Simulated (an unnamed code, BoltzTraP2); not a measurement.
**CdSiN2 (invented, alpha-NaFeO2 type): deformation potentials from strained cells**

Wanted: volume and shear deformation potentials of CdSiN2 (invented, alpha-NaFeO2 type), with elastic constants from the same runs. The cell was relaxed beforehand at this level; its volume lies 5.2 % over that of the starting entry.

Method: DFT PBE, scalar-relativistic, plane waves, PAW, in the unnamed code.

## (1) Set-up

It takes space group R-3m (No. 166, trigonal). Conventional cell: a = 2.922 Å, b = 2.922 Å, c = 16.624 Å, α = 90.00°, β = 90.00°, γ = 120.00°. Cd has 6 N at 2.46 Å and 6 Cd at 2.92 Å and 6 Si at 3.24 Å nearest. Si has 6 N at 1.95 Å and 6 Si at 2.92 Å and 6 Cd at 3.24 Å nearest. N has 3 Si at 1.95 Å and 3 Cd at 2.46 Å nearest. Farther neighbours and most contacts between anions are not listed.

## (2) Tighter thresholds

The runs that follow take small differences, which need a base closer to rest than an ordinary relaxation gives.

input.yaml reads:

```yaml
crystal:
  lattice:
    - [1.4608161969, 0.8434026245, 5.5414940613]
    - [-1.4608161969, 0.8434026245, 5.5414940613]
    - [0.0, -1.6868052491, 5.5414940613]
  atoms:
    - { symbol: Cd, position: [1.0, 0.0, 0.0] }
    - { symbol: Si, position: [0.5, 0.5, 0.5] }
    - { symbol: "N", position: [0.2255561816, 0.2255561816, 0.2255561816] }
    - { symbol: "N", position: [0.7744438184, 0.7744438184, 0.7744438184] }
kpoints:
  mp_grid: { grid: [12, 12, 12] }
hamiltonian:
  xc: pbe
scf:
  occupations: { method: fixed }
output:
  forces: true
  stress: true
  eigenvalues: true
relax:
  adjacent_minimum: "off"
  f_tol: 0.001
  max_steps: 60
  cell: { stress_tol: 0.01 }
```

On the command line:

```bash
dft run input.yaml --threads 2 --pin off --max-ram 5120MiB --backend cpu --events-out ev --progress --plain --runs-dir out
```

Numbers of over 12 decimals in the logs are rounded to 6 here.

Output:

```text
[...]
cell:  # Å, volume = 40.9613 Å³
    - [1.460764, 0.843372, 5.541449]
    - [-1.460764, 0.843372, 5.541449]
    - [0, -1.686745, 5.541449]
  atoms:
    - { symbol: Cd, position: [1.000000, 0.0, -5.551115123125783e-17] }
    - { symbol: Si, position: [0.5, 0.5, 0.5] }
    - { symbol: N, position: [0.225559, 0.225559, 0.225559] }
    - { symbol: N, position: [0.774441, 0.774441, 0.774441] }
[key lines of the parts left out:]
SCF converged after 6 iterations
Free energy (F): -9658.554671 eV
Fermi energy:    14.299528 eV
P = ⅓ Tr σ = -0.0041 GPa (-0.041 kbar)
```

It took 12 s on 2 threads of Arm Neoverse V2, shared host; peak memory 0.43 GiB.

Little changed from the start: no atom moved by 0.005 Å and no cell edge by 0.1 %.

Numbers from this step:

```yaml
free_energy: -9658.5547 eV
pressure: -0.004081 GPa
energy_per_atom: -2414.6387 eV
volume_per_atom: 10.24 Å³
vbm_k: 0.08333, 0.25, -0.1667
cbm_k: 0, 0, 0
gap_on_the_ground_state_mesh: 1.013 eV
direct_gap_on_the_ground_state_mesh: 1.691 eV
```

## (3) Effective masses

The curvature is taken from levels at small steps around each extremum, in 13 directions and at two step lengths.

input.yaml reads:

```yaml
crystal:
  lattice:
    - [1.4607639066, 0.8433724347, 5.5414494718]
    - [-1.4607639066, 0.8433724347, 5.5414494718]
    - [0.0, -1.6867448694, 5.5414494718]
  atoms:
    - { symbol: Cd, position: [1.0, 0.0, 0.0] }
    - { symbol: Si, position: [0.5, 0.5, 0.5] }
    - { symbol: "N", position: [0.2255594622, 0.2255594622, 0.2255594622] }
    - { symbol: "N", position: [0.7744405378, 0.7744405378, 0.7744405378] }
kpoints:
  mp_grid: { grid: [12, 12, 12] }
hamiltonian:
  xc: pbe
scf:
  occupations: { method: gaussian, width: 0.01 }
  n_extra_bands: 10
output:
  eigenvalues: true
  eigenstates:
    kpoints:
      - [0.0, 0.0, 0.0]
      - [0.001859902, -0.001859902, 0.0]
      - [0.001073815, 0.001073815, -0.00214763]
      - [0.007055593, 0.007055593, 0.007055593]
      - [0.002074452, -0.000555848, -0.001518604]
      - [0.000555848, -0.002074452, 0.001518604]
      - [0.006304207, 0.003673908, 0.004989057]
      - [-0.003673908, -0.006304207, -0.004989057]
      [... 204 more points cut here ...]
checkpoint:
  read: start.run
  write: ck
  compress: false
  write_wavefunctions: false
  write_every: 100000
```

Output:

```text
Warning: checkpoint.read: basis.xc_grid differs: saved 2, current 1 (points along each axis for each point of the dense box; where the key is left out runs that use forces, runs that use the stress, dielectric runs by a finite field, finite-displacement phonons, runs of phonons.displacement_patterns under a GGA or a meta-GGA, phonons by method: dfpt, dielectric runs by the response, runs on support functions, runs on [...]
[...]
--- Band table (eV; the first three rows and the last of 189) ---
  k-point 0: bands = [... 13 lower, 13.0719, 13.0719, 13.6224, 13.6224, 15.3130, 19.7778, 21.0303, 23.5600, ... 6 higher]
  k-point 1: bands = [... 13 lower, 12.7897, 12.9134, 13.5894, 13.7250, 15.7441, 20.1845, 21.0037, 23.7962, ... 6 higher]
  k-point 2: bands = [... 13 lower, 11.8201, 12.2904, 13.7466, 13.7640, 16.2840, 20.6102, 21.2465, 24.3975, ... 6 higher]
  k-point 188: bands = [... 13 lower, 12.8799, 12.8799, 13.7936, 13.7936, 17.9682, 19.1222, 20.4706, 23.9765, ... 6 higher]
[key lines of the parts left out:]
SCF converged after 6 iterations
Free energy (F): -9658.554668 eV
Fermi energy:    14.806393 eV
```

Elapsed: 8.1 s, on 2 threads; peak memory 0.42 GiB.

Numbers from this step:

```yaml
gap: 0.9751 eV
least_direct_gap_at_the_extrema: 1.691 eV
```

Principal masses from central differences at 0.008 and 0.03 1/Å; none where several bands meet, where no mass tensor could be fitted or where the gap at the point is too small for a parabola. Band extrema:

```csv
band,point,k1,k2,k3,valleys in the zone,degeneracy,E - E_VBM (eV),direct gap there (eV),m1 (m_e),m2 (m_e),m3 (m_e),DOS mass of one valley (m_e),conductivity mass (m_e),non-parabolicity (1/eV)
conduction,Γ,0,0,0,1,1,0.9751,1.691,0.126,0.265,0.265,0.207,0.194,-
conduction,"(-0.01,0.38,0.38)",-0.0116,0.381,0.381,6,1,1.739,2.34,0.344,0.402,0.702,0.46,0.44,-
valence,Γ-S_0 0.58,1.00e-4,0.1996,-0.1994,6,1,0,2.899,0.326,1.01,1.49,0.789,0.635,-
valence,"(-0.61,-0.44,-0.44)",0.3934,-0.445,-0.445,6,1,-0.3948,3.588,0.337,1.76,4.5,1.39,0.798,-
```

The refined gap is 0.975 eV, 38 meV under the value on the ground-state mesh, which misses an extremum.

## (4) Strained cell: uniform, +0.5 %

Uniform scaling of the cell gives the volume potentials and the stiffness against it.

The cell differs from the one that the last finished run ended in (a 5.792 → 5.821 Å, b 5.792 → 5.821 Å, c 5.792 → 5.821 Å).

input.yaml reads:

```yaml
crystal:
  lattice:
    - [1.4680677261, 0.8475892968, 5.5691567191]
    - [-1.4680677261, 0.8475892968, 5.5691567191]
    - [0.0, -1.6951785937, 5.5691567191]
  atoms:
    - { symbol: Cd, position: [1.0, 0.0, 0.0] }
    - { symbol: Si, position: [0.5, 0.5, 0.5] }
    - { symbol: "N", position: [0.2255594622, 0.2255594622, 0.2255594622] }
    - { symbol: "N", position: [0.7744405378, 0.7744405378, 0.7744405378] }
kpoints:
  mp_grid: { grid: [9, 9, 9] }
hamiltonian:
  xc: pbe
scf:
  occupations: { method: gaussian, width: 0.01 }
  n_extra_bands: 7
output:
  forces: true
  stress: true
  eigenvalues: true
  eigenstates:
    kpoints:
      - [0.0, 0.0, 0.0]
      - [-0.00011304, -0.199561335, 0.199420199]
      - [-0.00011304, 0.199420199, -0.199561335]
      - [-0.199561335, -0.00011304, 0.199420199]
      - [0.199420199, -0.00011304, -0.199561335]
      - [-0.199561335, 0.199420199, -0.00011304]
      - [0.199420199, -0.199561335, -0.00011304]
  write_potential: true
  volumetric_format: npy
relax:
  adjacent_minimum: "off"
  f_tol: 0.002
  max_steps: 30
```

Output:

```text
[...]
--- Relaxed structure (3 steps of the walk, 3 accepted, 0 SCFs on fresh bases) ---
  F+E_penalty+E_count = -9658.54866901 eV   max|allowed force component| = 1.937e-5 eV/Å
  atoms:
    - { symbol: Cd, position: [1.0, 0.0, 0.0] }
    - { symbol: Si, position: [0.500000, 0.500000, 0.5] }
    - { symbol: N, position: [0.225311, 0.225311, 0.225311] }
    - { symbol: N, position: [0.774689, 0.774689, 0.774689] }
[key lines of the parts left out:]
SCF converged after 6 iterations
Free energy (F): -9658.548669 eV
Fermi energy:    14.466675 eV
P = ⅓ Tr σ = -2.8446 GPa (-28.446 kbar)
```

Run time: 6.9 s. Hardware: 2 threads; peak memory 0.37 GiB.

No atom moved by 0.005 Å in the relaxation.

From the run's Fermi level; bands 1 to 17 are filled. Levels at the listed points:

```csv
k1,k2,k3,band 15 (eV),band 16 (eV),band 17 (eV),band 18 (eV),band 19 (eV),band 20 (eV)
0,0,0,-1.667,-1.124,-1.124,0.446,4.955,6.122
-1.00e-4,-0.1996,0.1994,-3.358,-2.669,-0.4092,2.408,6.201,7.562
-1.00e-4,0.1994,-0.1996,-3.358,-2.669,-0.4092,2.408,6.201,7.562
-0.1996,-1.00e-4,0.1994,-3.358,-2.669,-0.4092,2.408,6.201,7.562
0.1994,-1.00e-4,-0.1996,-3.358,-2.669,-0.4092,2.408,6.201,7.562
-0.1996,0.1994,-1.00e-4,-3.358,-2.669,-0.4092,2.408,6.201,7.562
0.1994,-0.1996,-1.00e-4,-3.358,-2.669,-0.4092,2.408,6.201,7.562
```

The pressure is -2.84 GPa.

## (5) Strained cell: uniform, -0.5 %

The same strain reversed: the difference of the two runs gives the linear term.

The cell differs from the one that the last finished run ended in (a 5.821 → 5.764 Å, b 5.821 → 5.764 Å, c 5.821 → 5.764 Å).

Edit input.yaml of step 4 so:

```diff
@@ -2,5 +2,5 @@
   lattice:
-    - [1.4680677261, 0.8475892968, 5.5691567191]
-    - [-1.4680677261, 0.8475892968, 5.5691567191]
-    - [0.0, -1.6951785937, 5.5691567191]
+    - [1.453460087, 0.8391555725, 5.5137422244]
+    - [-1.453460087, 0.8391555725, 5.5137422244]
+    - [0.0, -1.678311145, 5.5137422244]
   atoms:
```

Output:

```text
[...]
Crystal: 4 atoms, lattice volume = 40.350 Å³
Basis set: ecut = 420 eV, 793 PW (Γ), FFT grids on a1−a2, a2, −a2+a3, exchange–correlation on 40×80×40 points (8 copies of the dense FFT grid, shifted against one another)
Bands: 24, of which v1, the nominal top of the filled ones, is band 17 counted from 1 (16 counted from 0)
Symmetry: 12 space group operations
[...]
--- Relaxed structure (3 steps of the walk, 3 accepted, 0 SCFs on fresh bases) ---
  F+E_penalty+E_count = -9658.54857936 eV   max|allowed force component| = 9.297e-6 eV/Å
  atoms:
    - { symbol: Cd, position: [1.0, -5.551115123125783e-17, 0.0] }
    - { symbol: Si, position: [0.5, 0.5, 0.5] }
    - { symbol: N, position: [0.225794, 0.225794, 0.225794] }
    - { symbol: N, position: [0.774206, 0.774206, 0.774206] }
[key lines of the parts left out:]
SCF converged after 6 iterations
Free energy (F): -9658.548579 eV
Fermi energy:    15.154203 eV
P = ⅓ Tr σ = 3.0523 GPa (30.523 kbar)
```

Wall time 6.7 s (2 threads); peak memory 0.37 GiB.

No atom moved by 0.005 Å in the relaxation.

From the run's Fermi level; bands 1 to 17 are filled. Levels at the listed points:

```csv
k1,k2,k3,band 15 (eV),band 16 (eV),band 17 (eV),band 18 (eV),band 19 (eV),band 20 (eV)
0,0,0,-1.805,-1.247,-1.247,0.567,4.987,6.325
-1.00e-4,-0.1996,0.1994,-3.546,-2.86,-0.529,2.45,6.321,7.663
-1.00e-4,0.1994,-0.1996,-3.546,-2.86,-0.529,2.45,6.321,7.663
-0.1996,-1.00e-4,0.1994,-3.546,-2.86,-0.529,2.45,6.321,7.663
0.1994,-1.00e-4,-0.1996,-3.546,-2.86,-0.529,2.45,6.321,7.663
-0.1996,0.1994,-1.00e-4,-3.546,-2.86,-0.529,2.45,6.321,7.663
0.1994,-0.1996,-1.00e-4,-3.546,-2.86,-0.529,2.45,6.321,7.663
```

The pressure is 3.05 GPa.

## (6) Strained cell: along x, +0.5 %

A stretch along x gives the potentials and stresses for that axis.

Edit input.yaml of step 5 so:

```diff
@@ -2,5 +2,5 @@
   lattice:
-    - [1.453460087, 0.8391555725, 5.5137422244]
-    - [-1.453460087, 0.8391555725, 5.5137422244]
-    - [0.0, -1.678311145, 5.5137422244]
+    - [1.4680677261, 0.8433724347, 5.5414494718]
+    - [-1.4680677261, 0.8433724347, 5.5414494718]
+    - [0.0, -1.6867448694, 5.5414494718]
   atoms:
```

Output:

```text
[...]
Crystal: 4 atoms, lattice volume = 41.166 Å³
Basis set: ecut = 420 eV, 793 PW (Γ), FFT grids on a1−a2, a2, −a2+a3, exchange–correlation on 40×80×40 points (8 copies of the dense FFT grid, shifted against one another)
Bands: 24, of which v1, the nominal top of the filled ones, is band 17 counted from 1 (16 counted from 0)
Symmetry: 4 space group operations
[...]
--- Relaxed structure (3 steps of the walk, 3 accepted, 0 SCFs on fresh bases) ---
  F+E_penalty+E_count = -9658.55290017 eV   max|allowed force component| = 1.010e-3 eV/Å
  atoms:
    - { symbol: Cd, position: [1.0, 5.551115123125783e-17, 0.0] }
    - { symbol: Si, position: [0.5, 0.5, 0.5] }
    - { symbol: N, position: [0.226063, 0.226063, 0.224482] }
    - { symbol: N, position: [0.773937, 0.773937, 0.775518] }
[key lines of the parts left out:]
SCF converged after 6 iterations
Free energy (F): -9658.552900 eV
Fermi energy:    14.710821 eV
P = ⅓ Tr σ = -1.0173 GPa (-10.173 kbar)
```

Run time: 16 s. Hardware: 2 threads; peak memory 0.44 GiB; 31 s of CPU time.

Hardly anything moved in the relaxation; the energy changed by under 0.2 meV an atom.

From the run's Fermi level; bands 1 to 17 are filled. Levels at the listed points:

| k1 | k2 | k3 | band 15 (eV) | band 16 (eV) | band 17 (eV) | band 18 (eV) | band 19 (eV) | band 20 (eV) |
| --- | --- | --- | --- | --- | --- | --- | --- | --- |
| 0 | 0 | 0 | -1.72 | -1.193 | -1.192 | 0.4892 | 4.916 | 6.158 |
| -1.00e-4 | -0.1996 | 0.1994 | -3.433 | -2.748 | -0.4668 | 2.428 | 6.185 | 7.555 |
| -1.00e-4 | 0.1994 | -0.1996 | -3.433 | -2.748 | -0.4668 | 2.428 | 6.185 | 7.555 |
| -0.1996 | -1.00e-4 | 0.1994 | -3.433 | -2.748 | -0.4668 | 2.428 | 6.185 | 7.555 |
| 0.1994 | -1.00e-4 | -0.1996 | -3.433 | -2.748 | -0.4668 | 2.428 | 6.185 | 7.555 |
| -0.1996 | 0.1994 | -1.00e-4 | -3.457 | -2.763 | -0.4489 | 2.442 | 6.23 | 7.606 |
| 0.1994 | -0.1996 | -1.00e-4 | -3.457 | -2.763 | -0.4489 | 2.442 | 6.23 | 7.606 |

## (7) Strained cell: along x, -0.5 %

The same strain reversed: the difference of the two runs gives the linear term.

Edit input.yaml of step 6 so:

```diff
@@ -2,4 +2,4 @@
   lattice:
-    - [1.4680677261, 0.8433724347, 5.5414494718]
-    - [-1.4680677261, 0.8433724347, 5.5414494718]
+    - [1.453460087, 0.8433724347, 5.5414494718]
+    - [-1.453460087, 0.8433724347, 5.5414494718]
     - [0.0, -1.6867448694, 5.5414494718]
```

Output:

```text
[...]
Crystal: 4 atoms, lattice volume = 40.757 Å³
Basis set: ecut = 420 eV, 793 PW (Γ), FFT grids on a1−a2, a2, −a2+a3, exchange–correlation on 40×80×40 points (8 copies of the dense FFT grid, shifted against one another)
Bands: 24, of which v1, the nominal top of the filled ones, is band 17 counted from 1 (16 counted from 0)
Symmetry: 4 space group operations
[...]
--- Relaxed structure (4 steps of the walk, 4 accepted, 0 SCFs on fresh bases) ---
  F+E_penalty+E_count = -9658.55290707 eV   max|allowed force component| = 1.222e-3 eV/Å
  atoms:
    - { symbol: Cd, position: [1.000000, -1.1102230246251565e-16, -5.551115123125783e-17] }
    - { symbol: Si, position: [0.500000, 0.500000, 0.500000] }
    - { symbol: N, position: [0.225094, 0.225094, 0.226566] }
    - { symbol: N, position: [0.774906, 0.774906, 0.773434] }
[key lines of the parts left out:]
SCF converged after 6 iterations
Free energy (F): -9658.552907 eV
Fermi energy:    14.910116 eV
P = ⅓ Tr σ = 1.0292 GPa (10.292 kbar)
```

Elapsed: 20 s, on 2 threads; peak memory 0.44 GiB.

Hardly anything moved in the relaxation; the energy changed by under 0.2 meV an atom.

From the run's Fermi level; bands 1 to 17 are filled. Levels at the listed points:

```
      k1        k2        k3  band 15 (eV)  band 16 (eV)  band 17 (eV)  band 18 (eV)  band 19 (eV)  band 20 (eV)
       0         0         0        -1.721         -1.18         -1.18        0.5161         5.018         6.284
-1.00e-4   -0.1996    0.1994        -3.474        -2.785       -0.4775         2.425          6.33         7.662
-1.00e-4    0.1994   -0.1996        -3.474        -2.785       -0.4775         2.425          6.33         7.662
 -0.1996  -1.00e-4    0.1994        -3.474        -2.785       -0.4775         2.425          6.33         7.662
  0.1994  -1.00e-4   -0.1996        -3.474        -2.785       -0.4775         2.425          6.33         7.662
 -0.1996    0.1994  -1.00e-4         -3.45         -2.77       -0.4951         2.412         6.285         7.613
  0.1994   -0.1996  -1.00e-4         -3.45         -2.77       -0.4951         2.412         6.285         7.613
```

## (8) Strained cell: along z, +0.5 %

A stretch along z gives the potentials and stresses for that axis.

Edit input.yaml of step 7 so:

```diff
@@ -2,5 +2,5 @@
   lattice:
-    - [1.453460087, 0.8433724347, 5.5414494718]
-    - [-1.453460087, 0.8433724347, 5.5414494718]
-    - [0.0, -1.6867448694, 5.5414494718]
+    - [1.4607639066, 0.8433724347, 5.5691567191]
+    - [-1.4607639066, 0.8433724347, 5.5691567191]
+    - [0.0, -1.6867448694, 5.5691567191]
   atoms:
```

Output:

```text
[...]
Crystal: 4 atoms, lattice volume = 41.166 Å³
Basis set: ecut = 420 eV, 793 PW (Γ), FFT grids on a1−a2, a2, −a2+a3, exchange–correlation on 40×80×40 points (8 copies of the dense FFT grid, shifted against one another)
Bands: 24, of which v1, the nominal top of the filled ones, is band 17 counted from 1 (16 counted from 0)
Symmetry: 12 space group operations
[...]
--- Relaxed structure (3 steps of the walk, 3 accepted, 0 SCFs on fresh bases) ---
  F+E_penalty+E_count = -9658.55301894 eV   max|allowed force component| = 1.699e-5 eV/Å
  atoms:
    - { symbol: Cd, position: [1.0, -5.551115123125783e-17, 0.0] }
    - { symbol: Si, position: [0.5, 0.5, 0.5] }
    - { symbol: N, position: [0.225361, 0.225361, 0.225361] }
    - { symbol: N, position: [0.774639, 0.774639, 0.774639] }
[key lines of the parts left out:]
SCF converged after 6 iterations
Free energy (F): -9658.553019 eV
Fermi energy:    14.665265 eV
P = ⅓ Tr σ = -0.8889 GPa (-8.889 kbar)
```

It took 6.9 s on 2 threads; peak memory 0.37 GiB.

From the run's Fermi level; bands 1 to 17 are filled. Levels at the listed points:

```
      k1        k2        k3  band 15 (eV)  band 16 (eV)  band 17 (eV)  band 18 (eV)  band 19 (eV)  band 20 (eV)
       0         0         0         -1.67        -1.113        -1.113        0.4699         5.054         6.246
-1.00e-4   -0.1996    0.1994        -3.384        -2.697       -0.4334         2.394         6.314         7.632
-1.00e-4    0.1994   -0.1996        -3.384        -2.697       -0.4334         2.394         6.314         7.632
 -0.1996  -1.00e-4    0.1994        -3.384        -2.697       -0.4334         2.394         6.314         7.632
  0.1994  -1.00e-4   -0.1996        -3.384        -2.697       -0.4334         2.394         6.314         7.632
 -0.1996    0.1994  -1.00e-4        -3.384        -2.697       -0.4334         2.394         6.314         7.632
  0.1994   -0.1996  -1.00e-4        -3.384        -2.697       -0.4334         2.394         6.314         7.632
```

(Continued in part 2 of 2.)

[Launcher and loader lines and one remark on files are left out of these logs.]

[Logs are printed without paths, hosts, clocks, repeated set-up lines and the standing remarks that a program may print on its own settings, such as how far it seeks lower states.]

[Hosts, paths, dates, database ids (printed as entryN), source tags and the programs' standing remarks are cut or masked in the printed files.]
